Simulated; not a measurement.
## From PBEsol to G0W0: WS2 (layered bulk) (P6_3/mmc)

Aim: the quasiparticle gap of WS2 (layered bulk) (P6_3/mmc), starting from PBEsol.

Calculated with an electronic-structure code; PBEsol, then G0W0 on it, plane waves, PAW.

Most raw output is cut from this account.

In doubt: masses and optical values from hybrid runs of this build are listed as unsure (in some of the runs), which bears on the screening that GW takes from such a start.

### Step 1. The structure

It takes space group P6_3/mmc (No. 194, hexagonal). The conventional cell has a = 3.115 Å, b = 3.115 Å, c = 11.777 Å, α = 90.00°, β = 90.00°, γ = 120.00°. W has 6 S at 2.39 Å nearest. Nearest to S lie 3 W at 2.39 Å. Farther neighbours and most contacts between anions are not listed.

As a file:

```cif
data_structure
_symmetry_space_group_name_H-M 'P 1'
_symmetry_Int_Tables_number 1
_cell_length_a 3.1150
_cell_length_b 3.1150
_cell_length_c 11.7768
_cell_angle_alpha 90.000
_cell_angle_beta 90.000
_cell_angle_gamma 120.000
_cell_volume 98.96
loop_
_atom_site_label
_atom_site_type_symbol
_atom_site_fract_x
_atom_site_fract_y
_atom_site_fract_z
_atom_site_occupancy
W1 W 0.33333 0.66667 0.25000 1
S2 S 0.66667 0.33333 0.38351 1
S3 S 0.66667 0.33333 0.11649 1
W4 W 0.66667 0.33333 0.75000 1
S5 S 0.33333 0.66667 0.88351 1
S6 S 0.33333 0.66667 0.61649 1
```

The structure was relaxed with PBEsol-D3(BJ). The runs that relaxed it are not among those shown. Spin-orbit coupling is left out unless a step names it.

The logs state that the PAW files were generated under PBE.

### Step 2. Bands along the symmetry lines

Levels along a band path and on the mesh show where this functional puts the band edges.

This step: DFT, PBEsol, plane waves, PAW; PAW set soft_1.

The input, input.yaml:

```yaml
crystal:
  lattice:
    - [3.1149875803, 0.0, 0.0]
    - [-1.5574937902, 2.697658377, 0.0]
    - [0.0, 0.0, 11.7767699793]
  atoms:
    - { symbol: W, position: [0.3333333333, 0.6666666667, 0.25] }
    - { symbol: S, position: [0.6666666667, 0.3333333333, 0.3835053407] }
    - { symbol: S, position: [0.6666666667, 0.3333333333, 0.1164946593] }
    - { symbol: W, position: [0.6666666667, 0.3333333333, 0.75] }
    - { symbol: S, position: [0.3333333333, 0.6666666667, 0.8835053407] }
    - { symbol: S, position: [0.3333333333, 0.6666666667, 0.6164946593] }
kpoints:
  mp_grid: { grid: [12, 12, 2] }
  band_path:
    path:
      - [[0.0, 0.0, 0.0], [0.5, 0.0, 0.0], [0.33333333, 0.33333333, 0.0], [0.0, 0.0, 0.0], [0.0, 0.0, 0.5], [0.5, 0.0, 0.5], [0.33333333, 0.33333333, 0.5], [0.0, 0.0, 0.5]]
      - [[0.5, 0.0, 0.5], [0.5, 0.0, 0.0]]
      - [[0.33333333, 0.33333333, 0.5], [0.33333333, 0.33333333, 0.0]]
    npoints: 10
hamiltonian:
  xc: pbesol
  pseudopotentials: { kind: paw, paw: { folder: soft_1 }, xc_functional: pbe }
scf:
  occupations: { method: fermi_dirac, width: 0.02 }
  n_extra_bands: 6
output:
  eigenvalues: true
  write_density: true
  write_potential: true
  elf: true
  volumetric_format: npy
```

The run is started by

```console
$ dft run input.yaml --threads 3 --pin off --max-ram 92160MiB --backend cuda --events-out ev --progress --plain --runs-dir out --devices 1 --max-vram 13GiB
```

Wall time 7.8 s (1 × NVIDIA H100 80GB HBM3 (shared by 6 runs) with 3 threads of AMD EPYC 7R13 (Zen 3), shared host); peak memory 0.91 GiB; 9.1 s of CPU time.

This step gave:

| Item | Value |
| --- | --- |
| filled bands | 26 |
| gap | 0.6610 eV |
| valence top at | Γ |
| conduction bottom at | k = (0.167, 0.167, 0.000) |
| least direct gap | 1.922 eV |

Over mesh and path the gap is 0.661 eV, from k = Γ to k = (0.167, 0.167, 0.000). The least direct gap found is 1.922 eV, at k = (0.333, 0.333, 0.000).

Electronic bands along the path, in eV, zero at the top of the highest nominally filled band:

```
    point  band 23  band 24  band 25  band 26  band 27  band 28  band 29  band 30
        Γ    -2.28    -1.60    -1.26     0.00     2.20     2.20     2.22     2.22
  halfway    -2.65    -1.94    -1.93    -1.72     1.15     1.66     2.05     2.28
        M    -2.15    -2.01    -1.78    -1.71     2.30     2.38     2.42     2.92
  halfway    -3.27    -2.68    -1.50    -1.08     1.89     2.05     2.24     2.78
        K    -3.00    -3.00    -1.01    -0.66     1.26     1.26     1.51     3.17
  halfway    -2.21    -2.01    -1.75    -1.71     0.66     1.80     1.94     2.01
        Γ    -2.28    -1.60    -1.26     0.00     2.20     2.20     2.22     2.22
  halfway    -2.30    -2.28    -0.75    -0.07     2.19     2.19     2.21     2.21
        A    -2.34    -2.34    -0.31    -0.31     2.19     2.19     2.19     2.19
  halfway    -2.58    -2.58    -1.75    -1.75     1.66     1.66     1.83     1.83
        L    -1.96    -1.96    -1.83    -1.83     2.33     2.33     2.73     2.73
  halfway    -3.13    -3.13    -1.26    -1.26     1.97     1.97     2.64     2.64
        H    -3.36    -3.36    -0.87    -0.87     1.26     1.26     2.27     2.27
  halfway    -2.22    -2.22    -1.72    -1.72     1.17     1.17     2.15     2.15
        A    -2.34    -2.34    -0.31    -0.31     2.19     2.19     2.19     2.19
jump to L    -1.96    -1.96    -1.83    -1.83     2.33     2.33     2.73     2.73
  halfway    -2.10    -1.94    -1.83    -1.75     2.31     2.36     2.52     2.89
        M    -2.15    -2.01    -1.78    -1.71     2.30     2.38     2.42     2.92
jump to H    -3.36    -3.36    -0.87    -0.87     1.26     1.26     2.27     2.27
  halfway    -3.14    -3.14    -0.97    -0.73     1.26     1.26     1.72     2.93
        K    -3.00    -3.00    -1.01    -0.66     1.26     1.26     1.51     3.17
```

ELF in the ac plane at fractional y = 0.333, with atoms of S and W within 0.2 Å of it. It is the smooth field of the valence electrons, not physical close to the nuclei.

Ten even steps from '_' (0.04) to '@' (0.92), each cell a mean:
```
::--======::..________________..
**##%%%%##**++--..__________::==
##%%%%%%%%##**++--::......::==**
**########**++==::::::::::::--++
::==++++==--::--==********++--::
::::----::..--**##++::::==##**==
::::------::::++****++++**##++--
==++****++==--::--====++==--::--
############**++--::::..::::==**
##%%%%%%%%##**==::....__..::--++
++**####**++--::____________..--
__..::::....____....::::::..____
::________..--**%%@@@@@@@@%%**==
**--____::++%%@@@@%%####%%@@@@%%
##==....--**%%%%**::____..++%%%%
**--....--++##%%%%++----==##%%%%
::........::==++**************==
::::------::::::::::::::::::::..
::::::::::::::::------====----::
==::......--++######****######**
##==::..--**%%%%##--____::**%%%%
##==....--**%%@@##==::::--**%%%%
++..____..--##%%@@@@@@@@@@@@@@##
____________..--++**######++==::
```
Columns run along a (3.1 Å), rows up along c (11.8 Å). Atoms in or near the plane, at fractional coordinates: S at (0.67, 0.38), S at (0.67, 0.12), W at (0.67, 0.75).

Electrostatic potential energy in the ac plane at fractional y = 0.333, with atoms of S and W within 0.2 Å of it. With pseudopotentials it is smooth inside the atoms' cores, unlike the true potential.

Ten even steps from '0' (-32 eV) to '9' (17 eV), each cell a mean:
```
9999999999999999
9888889999999999
8777788999999999
8887888887777788
8888887531111246
6888874100000003
7889875200000014
8888887654334567
8877788888888888
8877788999999999
9999999999999999
9999999999999999
9999999998888899
9999998642111368
8999987300221026
8888887531001257
8777778877667788
6544567888999887
7655567888888887
8888888764434578
8999987410110036
8999987410110036
9999999865444678
9999999999999999
```
Columns run along a (3.1 Å; values clipped at the 3rd and 97th percentile), rows up along c (11.8 Å). Atoms in or near the plane, at fractional coordinates: S at (0.67, 0.38), S at (0.67, 0.12), W at (0.67, 0.75).

### Step 3. G0W0 on the 9×9×2 mesh

G0W0 replaces the xc potential by a self-energy built once from the orbitals of the start. Levels are corrected in the window of bands that the input names, at points of the mesh.

This step: G0W0 on PBEsol, plane waves, PAW; PAW set soft_1.

input.yaml, the sections that differ from step 2:

```yaml
kpoints:
  mp_grid: { grid: [9, 9, 2] }
scf:
  occupations: { method: fixed }
gw:
  n_empty_bands: 412
  ecut_chi: 150.0
  qp_bands: [v2, c2]
  qp_kpoints: band_edges
  screening: { model: contour_deformation }
# crystal, hamiltonian: as in step 2
# output: removed
```

It took 99 s on 1 × NVIDIA H100 80GB HBM3 (shared by 6 runs) with 3 threads; peak memory 2.3 GiB; 2.9 min of CPU time.

This step gave:

```
bands summed                                    : 438
RPA ε∞ on this mesh (eigenvalues)               : 7.809, 14.15, 14.15
plane waves in the screening matrix             : 413
q-points in the mesh                            : 162
G0W0 gap over the corrected points              : 1.197 eV
k of the valence top                            : 0, 0, 0
k of the conduction bottom                      : 0.1111, 0.2222, 0
starting gap on the mesh                        : 0.7871 eV
Z at the valence top                            : 0.7634
Z at the conduction bottom                      : 0.7732
least direct G0W0 gap over the corrected points : 2.383 eV
```

Over 14 of 24 irreducible mesh points the G0W0 gap is 1.197 eV, from k = Γ to k = (0.111, 0.222, 0.000). The PBEsol gap of this run on the mesh is 0.787 eV. The two states that bound the G0W0 gap lie that far apart at the start, so the correction of the gap is 1.197 − 0.787 = +0.410 eV. The start of this run differs from the step before in mesh (12×12×2 and 9×9×2).

Labels follow the order of the start: v1 is the top filled band, c1 the lowest empty one; levels that stay degenerate share a row, the window can cut a multiplet, doubted levels are not marked in this list, bands outside the window were not corrected, and the list may be a part of the corrected levels. The levels before and after the correction (eV, zero at the valence-band top of each column):

```csv
,conduction bottom,valence top
Kohn-Sham,0.79,0.00
G0W0,1.20,0.00
```

```
                        level  occupation  energy (eV)
Kohn-Sham                Γ v2           2       -1.265
Kohn-Sham                Γ v1           2        0.000
Kohn-Sham             Γ c1-c2           0        2.204
Kohn-Sham  (0.111 0.222 0) v2           2       -1.833
Kohn-Sham  (0.111 0.222 0) v1           2       -1.740
Kohn-Sham  (0.111 0.222 0) c1           0        0.787
Kohn-Sham  (0.111 0.222 0) c2           0        1.833
     G0W0                Γ v2           2       -1.584
     G0W0                Γ v1           2        0.000
     G0W0             Γ c1-c2           0        2.585
     G0W0  (0.111 0.222 0) v2           2       -1.883
     G0W0  (0.111 0.222 0) v1           2       -1.761
     G0W0  (0.111 0.222 0) c1           0        1.197
     G0W0  (0.111 0.222 0) c2           0        2.307
```

The parts of the quasiparticle energy for the two states that bound the G0W0 gap, in eV on the run's own scale (QP = start + Σx + Σc − Vxc, with Σc at the quasiparticle energy):

| edge | k | band | start | Σx | Σc | Vxc | Z | QP |
| --- | --- | --- | --- | --- | --- | --- | --- | --- |
| valence top | Γ | 26 | 12.979 | −19.502 | 0.282 | −19.051 | 0.763 | 12.809 |
| conduction bottom | (0.111, 0.222, 0.000) | 27 | 13.766 | −13.360 | −3.821 | −17.422 | 0.773 | 14.006 |

### Step 4. Spin-orbit coupling in PBEsol

This run has two-component orbitals with spin-orbit coupling.

This step: DFT, PBEsol with spin-orbit coupling, plane waves, PAW; PAW set soft_1.

Changes to input.yaml since step 3:

```diff
@@ -13,13 +13,23 @@
 kpoints:
-  mp_grid: { grid: [9, 9, 2] }
+  mp_grid: { grid: [12, 12, 2] }
+  band_path:
+    path:
+      - [0.0, 0.0, 0.0]
+      - [0.5, 0.0, 0.0]
+      - [0.33333333, 0.33333333, 0.0]
+      - [0.0, 0.0, 0.5]
+      - [0.5, 0.0, 0.5]
+      - [0.33333333, 0.33333333, 0.5]
+      - [0.1666666667, 0.1666666667, 0.0]
+    npoints: 1
 hamiltonian:
   xc: pbesol
-  pseudopotentials: { kind: paw, paw: { folder: soft_1 }, xc_functional: pbe }
+  pseudopotentials: { kind: paw_fr, paw: { folder: soft_1 }, xc_functional: pbe }
 scf:
-  occupations: { method: fixed }
-gw:
-  n_empty_bands: 412
-  ecut_chi: 150.0
-  qp_bands: [v2, c2]
-  qp_kpoints: band_edges
-  screening: { model: contour_deformation }
+  occupations: { method: fermi_dirac, width: 0.02 }
+  n_extra_bands: 12
+magnetization:
+  noncollinear: true
+  spin_orbit: true
+output:
+  eigenvalues: true
```

Run time: 15 s. Hardware: 1 × NVIDIA H100 80GB HBM3 (shared by 6 runs) with 3 threads; peak memory 0.93 GiB.

This step gave:

```
gap                  : 0.6244 eV
valence top at       : Γ
conduction bottom at : k = (0.167, 0.167, 0.000)
least direct gap     : 1.710 eV
```

Over mesh and listed points the gap is 0.624 eV, from k = Γ to k = (0.167, 0.167, 0.000). The least direct gap found is 1.710 eV, at k = (0.333, 0.333, 0.000). PBEsol+SOC against PBEsol: 0.624 − 0.661 = −0.037 eV, with the same mesh, set of files (read in its fully relativistic form for the spin-orbit run) and cutoff, and both edges at the same k points. The spin-orbit run sees mesh and listed points alone, so its gap is an upper bound: the coupling can move an edge off these points, and the change over the zone, its sign included where it is small, is not known.

### Step 5. The runs together

Each gap is the least one over the points named; times are wall times on shared hosts, not benchmarks. A G0W0 time includes the run's own self-consistent start. Runs with listed points see these and the mesh alone, so an edge that moves elsewhere is missed. Rows marked * are further runs, not shown as steps, whose inputs differ from the G0W0 step on the same start in the columns given; solver thresholds can differ too.

```
       level     mesh       files, cutoff  bands summed, screening                            points  gap (eV)  valence top      conduction bottom  least direct gap (eV)   time
      PBEsol  12×12×2  soft_1 PAW, 420 eV                        -                     mesh and path     0.661            Γ  (0.167, 0.167, 0.000)                  1.922  7.8 s
  PBEsol+SOC  12×12×2  soft_1 PAW, 420 eV                        -            mesh and listed points     0.624            Γ  (0.167, 0.167, 0.000)                  1.710   15 s
G0W0@PBEsol*    9×9×2  soft_1 PAW, 420 eV               130, 60 eV  14 of 24 irreducible mesh points     1.095            Γ  (0.111, 0.222, 0.000)                  2.401   29 s
 G0W0@PBEsol    9×9×2  soft_1 PAW, 420 eV              438, 150 eV  14 of 24 irreducible mesh points     1.197            Γ  (0.111, 0.222, 0.000)                  2.383   99 s
```

### Step 6. Results

* PBEsol gap over mesh and path: 0.661 eV, from k = Γ to k = (0.167, 0.167, 0.000)
* G0W0@PBEsol gap over 14 of 24 irreducible mesh points: 1.197 eV, from k = Γ to k = (0.111, 0.222, 0.000)
* PBEsol+SOC gap over mesh and listed points: 0.624 eV
* GW settings: 9×9×2 mesh, 412 empty bands, screening to 150 eV, PAW set soft_1 files
* known limits: finite bands, screening cutoff and k mesh; no spin-orbit coupling in G0W0

Over 14 of 24 irreducible mesh points the G0W0 gap is 1.197 eV, from k = Γ to k = (0.111, 0.222, 0.000). The PBEsol gap of this run on the mesh is 0.787 eV. The two states that bound the G0W0 gap lie that far apart at the start, so the correction of the gap is 1.197 − 0.787 = +0.410 eV. The valence state moves by 12.809 − 12.979 = −0.170 eV and the conduction state by 14.006 − 13.766 = +0.240 eV, on the run's own scale; with 130 bands the edge states move by +0.395 and +0.704 eV, so the split between the edges depends on the bands and cutoff. Over mesh and path, PBEsol puts the conduction bottom at k = (0.167, 0.167, 0.000), where no G0W0 correction was computed. The G0W0 gap over the whole zone is therefore not known from this run; at its settings it can only be equal to or under the 1.197 eV found, and no correction is carried over from another point. For the start itself the gap is 0.661 eV over mesh and path and 0.787 eV on the mesh of the G0W0 run, in runs that differ in mesh (12×12×2 and 9×9×2). From 130 bands and 60 eV to 438 bands and 150 eV the gap moves by 1.197 − 1.095 = +0.102 eV; bands and screening cutoff rise together, so their parts are not told apart. Two runs can't test a law of convergence, so the limit is not known. G0W0 on other starts in this series, not shown as steps and not all at these settings: 1.341 eV on HSE06 (9×9×2, soft_1 PAW, 217 bands, 90 eV). PBEsol+SOC against PBEsol: 0.624 − 0.661 = −0.037 eV, with the same mesh, set of files (read in its fully relativistic form for the spin-orbit run) and cutoff, and both edges at the same k points. The spin-orbit run sees mesh and listed points alone, so its gap is an upper bound: the coupling can move an edge off these points, and the change over the zone, its sign included where it is small, is not known. What spin-orbit coupling does to the G0W0 levels was not computed, so no sum with the G0W0 gap is formed. The G0W0 runs are scalar-relativistic. No pair of G0W0 runs that differ in the mesh alone is shown (9×9×2 is a supercell whose nearest images lie 24 Å apart), so the error from the mesh is not known here. G0W0 is shown with one set of atomic data (soft_1 PAW), so the error from the files is not known here.

[Paths, hosts, dates, memory and timing lines, banners, echoed tables and standing remarks are left out of the program output.]

[Logs are printed without paths, hosts, clocks, repeated set-up lines and the standing remarks that a program may print on its own settings, such as how far it seeks lower states.]

[Runs of the session that timed out or met a known fault of the program may be left out.]

[Cells called generated may have been cut or substituted from an entry of the Crystallography Open Database or the Materials Project.]

[Hosts, paths, dates, database ids (printed as entryN), source tags and the programs' standing remarks are cut or masked in the printed files.]

[Where an RPA ε∞ is given, it is that of the G0W0 mesh and is not shown converged in it. Names of k-points follow the symmetry that the program found, which can be lower than the space group named. Band edges on a path are those of the sampled points; other points can move an edge, and change direct to indirect where valleys lie close.]

[Hybrid gaps are those of their k-mesh and are not shown converged in it.]
